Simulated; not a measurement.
# WS2/WSe2 (van der Waals superlattice) (P3m1): the gap up the ladder of methods, part 2 of 2

What gap does each level of theory give for WS2/WSe2 (van der Waals superlattice) (P3m1), and in what time?

Density functionals, hybrids and G0W0, plane waves, PAW. Known limits of the many-body steps: finite bands, screening cutoff and k mesh; no spin-orbit coupling in G0W0.

So far. Step 4 (HSE06 on the 6×6×2 mesh): Over mesh and listed points the gap is 1.187 eV, from k = Γ to k = (0.167, 0.167, 0.000). The least direct gap found is 1.565 eV, at k = (0.333, 0.333, 0.000). HSE06 against PBEsol: 1.187 − 0.685 = +0.502 eV. The runs also differ in mesh (12×12×2 and 6×6×2), so how much of this comes from the functional alone is not known. The program's warnings for this run: metallic iterate.

In doubt: masses and optical values from hybrid runs of this build are listed as unsure (step 6), which bears on the screening that GW takes from such a start.

**6. G0W0@HSE06, 9×9×2 mesh, 204 empty bands, screening to 90 eV, PAW set soft_1 files**

This step: G0W0 on HSE06, plane waves, PAW; PAW set soft_1.

input.yaml

```yaml
crystal:
  lattice:
    - [3.1704869333, 0.0, 0.0]
    - [-1.5852434667, 2.7457222266, 0.0]
    - [0.0, 0.0, 12.0980131729]
  atoms:
    - { symbol: W, position: [0.3333333333, 0.6666666667, 0.245847943] }
    - { symbol: S, position: [0.6666666667, 0.3333333333, 0.3741649112] }
    - { symbol: S, position: [0.6666666667, 0.3333333333, 0.1175302787] }
    - { symbol: W, position: [0.6666666667, 0.3333333333, 0.7462670013] }
    - { symbol: Se, position: [0.3333333333, 0.6666666667, 0.887178422] }
    - { symbol: Se, position: [0.3333333333, 0.6666666667, 0.605352138] }
kpoints:
  mp_grid: { grid: [9, 9, 2] }
hamiltonian:
  xc: hse06
  pseudopotentials: { kind: paw, paw: { folder: soft_1 } }
scf:
  occupations: { method: fixed }
gw:
  n_empty_bands: 204
  ecut_chi: 90
  qp_bands: [v2, c2]
  qp_kpoints: band_edges
  screening: { model: contour_deformation }
```

The run is started by

```
$ dft run input.yaml --threads 3 --pin off --max-ram 92160MiB --backend cuda --events-out ev --progress --plain --runs-dir out --devices 1 --max-vram 13GiB
```

Numbers of over 12 decimals in the logs are rounded to 6 here.

The program printed:

```text
GPUs: using 1 of 1 available (devices: 1).
[...]
GPU FFT provider: cuFFT
GPU libraries: cuBLAS 13.8.2, cuFFT 12.4.0, cuSOLVER 12.3.4
Crystal: 6 atoms, lattice volume = 105.317 Å³
Basis set: ecut = 420 eV, 2045 PW (Γ)
Bands: 44, of which v1, the nominal top of the filled ones, is band 36 counted from 1 (35 counted from 0)
Symmetry: 6 space group operations
[...]
k-points: 24 of 162 (time reversal used)
[...]
1    37     15.9634   -13.5098    -4.0232   -17.7886  0.7866    16.2197    16.2189  root
     1    38     15.9634   -13.5098    -4.0232   -17.7886  0.7866    16.2197    16.2189  root
[...]
23    35     12.3055   -18.5707     0.5787   -18.1957  0.7886    12.5090    12.5094  root
    23    36     12.9976   -18.1028     0.6400   -17.6345  0.7895    13.1691    13.1694  root
    23    37     14.6500   -15.6988    -3.4449   -19.4486  0.7873    14.9557    14.9549  root
    23    38     15.7669   -15.6334    -3.7506   -19.6391  0.7831    16.0227    16.0220  root
[key lines of the parts left out:]
Free energy (F): -33523.807839 eV
Fermi energy:    13.370105 eV
```

The job ended after 2.2 min (1 × NVIDIA H100 80GB HBM3 (shared by 6 runs) with 3 threads of AMD EPYC 7R13 (Zen 3), shared host; peak memory 2.4 GiB; 3.2 min of CPU time).

Numbers from this step:

```yaml
bands_summed: 240
rpa_eps_infinity_on_this_mesh_eigenvalues: 6.911, 12.07, 12.07
plane_waves_in_the_screening_matrix: 229
g0w0_gap_over_the_corrected_points: 1.297 eV
k_of_the_valence_top: 0, 0, 0
k_of_the_conduction_bottom: 0.1111, 0.2222, 0
starting_gap_on_the_mesh: 1.279 eV
z_at_the_valence_top: 0.7889
z_at_the_conduction_bottom: 0.7953
least_direct_g0w0_gap_over_the_corrected_points: 1.676 eV
```

Over 17 of 24 irreducible mesh points the G0W0 gap is 1.297 eV, from k = Γ to k = (0.111, 0.222, 0.000). The HSE06 gap of this run on the mesh is 1.279 eV. Other states bound it: the two that bound the G0W0 gap lie 1.316 eV apart in HSE06, so state for state the correction is 1.297 − 1.316 = −0.019 eV, while gap against gap it is 1.297 − 1.279 = +0.018 eV. G0W0@HSE06 against G0W0@PBEsol with 475 bands: 1.297 − 1.164 = +0.133 eV. The runs also differ in empty bands (439 and 204) and screening cutoff (eV) (150.0 and 90), so how much of this comes from the start alone is not known. The program's warnings for this run: metallic iterate.

**7. Gap and time by level**

Each gap is the least one over the points named; times are wall times on shared hosts, not benchmarks. A G0W0 time includes the run's own self-consistent start. Runs with listed points see these and the mesh alone, so an edge that moves elsewhere is missed. Rows marked * are further runs, not shown as steps, whose inputs differ from the G0W0 step on the same start in the columns given; solver thresholds can differ too.

| level | mesh | files, cutoff | bands summed, screening | points | gap (eV) | valence top | conduction bottom | least direct gap (eV) | time |
| --- | --- | --- | --- | --- | --- | --- | --- | --- | --- |
| PBEsol | 12×12×2 | soft_1 PAW, 420 eV | - | mesh and path | 0.685 | Γ | (0.167, 0.167, 0.000) | 1.148 | 9.6 s |
| PBEsol+SOC | 12×12×2 | soft_1 PAW, 420 eV | - | mesh and listed points | 0.597 | Γ | (0.167, 0.167, 0.000) | 0.904 | 19 s |
| HSE06 | 6×6×2 | soft_1 PAW, 420 eV | - | mesh and listed points | 1.187 | Γ | (0.167, 0.167, 0.000) | 1.565 | 32 s |
| G0W0@PBEsol* | 9×9×2 | soft_1 PAW, 420 eV | 147, 60 eV | 17 of 24 irreducible mesh points | 1.064 | Γ | (0.111, 0.222, 0.000) | 1.619 | 75 s |
| G0W0@PBEsol | 9×9×2 | soft_1 PAW, 420 eV | 475, 150 eV | 17 of 24 irreducible mesh points | 1.164 | Γ | (0.111, 0.222, 0.000) | 1.591 | 100 s |
| G0W0@HSE06 | 9×9×2 | soft_1 PAW, 420 eV | 240, 90 eV | 17 of 24 irreducible mesh points | 1.297 | Γ | (0.111, 0.222, 0.000) | 1.676 | 2.2 min |

**8. What came out**

```json
{
  "PBEsol, over mesh and path": "0.685 eV",
  "PBEsol+SOC, over mesh and listed points": "0.597 eV",
  "HSE06, over mesh and listed points": "1.187 eV",
  "G0W0@PBEsol (475 bands, 9×9×2), over 17 of 24 irreducible mesh points": "1.164 eV",
  "G0W0@HSE06, over 17 of 24 irreducible mesh points": "1.297 eV",
  "known limits": "finite bands, screening cutoff and k mesh; no spin-orbit coupling in G0W0"
}
```

In words: The rows run from 0.597 eV (PBEsol+SOC) to 1.297 eV (G0W0@HSE06). They differ in mesh, bands and screening cutoff of G0W0 and the points over which the gap was sought as well as in level, so only pairs that share these are like for like. PBEsol+SOC against PBEsol: 0.597 − 0.685 = −0.088 eV, with the same mesh, set of files (read in its fully relativistic form for the spin-orbit run) and cutoff, and both edges at the same k points. The spin-orbit run sees mesh and listed points alone, so its gap is an upper bound: the coupling can move an edge off these points, the more so as this crystal has no centre of inversion, and the change over the zone, its sign included where it is small, is not known. G0W0@PBEsol (475 bands, 9×9×2) moves the gap of its own start on the mesh by 1.164 − 0.807 = +0.357 eV, between the same two levels. Over mesh and path, PBEsol puts the conduction bottom at k = (0.167, 0.167, 0.000), where no G0W0 correction was computed. The G0W0 gap over the whole zone is therefore not known from this run; at its settings it can only be equal to or under the 1.164 eV found, and no correction is carried over from another point. For the start itself the gap is 0.685 eV over mesh and path and 0.807 eV on the mesh of the G0W0 run, in runs that differ in mesh (12×12×2 and 9×9×2). G0W0@HSE06 moves the gap of its own start on the mesh by 1.297 − 1.279 = +0.018 eV, with other states at the edges (they lie 1.316 eV apart at the start). Over mesh and listed points, HSE06 puts the conduction bottom at k = (0.167, 0.167, 0.000), where no G0W0 correction was computed. The G0W0 gap over the whole zone is therefore not known from this run; at its settings it can only be equal to or under the 1.297 eV found, and no correction is carried over from another point. For the start itself the gap is 1.187 eV over mesh and listed points and 1.279 eV on the mesh of the G0W0 run, in runs that differ in mesh (6×6×2 and 9×9×2). What spin-orbit coupling does to the G0W0 levels was not computed, so no sum with the G0W0 gap is formed. For G0W0@PBEsol: from 147 bands and 60 eV to 475 bands and 150 eV the gap moves by 1.164 − 1.064 = +0.100 eV; bands and screening cutoff rise together, so their parts are not told apart. Two runs can't test a law of convergence, so the limit is not known. The other G0W0 rows are shown at one basis each (240 bands), so their distance from the limit is not known here. For G0W0@HSE06: the program's warnings for this run: metallic iterate. The G0W0 runs are scalar-relativistic. No pair of G0W0 runs that differ in the mesh alone is shown (9×9×2 is a supercell whose nearest images lie 24 Å apart), so the error from the mesh is not known here. G0W0 is shown with one set of atomic data (soft_1 PAW), so the error from the files is not known here.

[Paths, hosts, dates, memory and timing lines, banners, echoed tables and standing remarks are left out of the program output.]

[Logs are printed without paths, hosts, clocks, repeated set-up lines and the standing remarks that a program may print on its own settings, such as how far it seeks lower states.]

[Runs of the session that timed out or met a known fault of the program may be left out.]

[Cells called generated may have been cut or substituted from an entry of the Crystallography Open Database or the Materials Project.]

[Hosts, paths, dates, database ids (printed as entryN), source tags and the programs' standing remarks are cut or masked in the printed files.]

[Where an RPA ε∞ is given, it is that of the G0W0 mesh and is not shown converged in it. Names of k-points follow the symmetry that the program found, which can be lower than the space group named. Band edges on a path are those of the sampled points; other points can move an edge, and change direct to indirect where valleys lie close.]

[Hybrid gaps are those of their k-mesh and are not shown converged in it.]
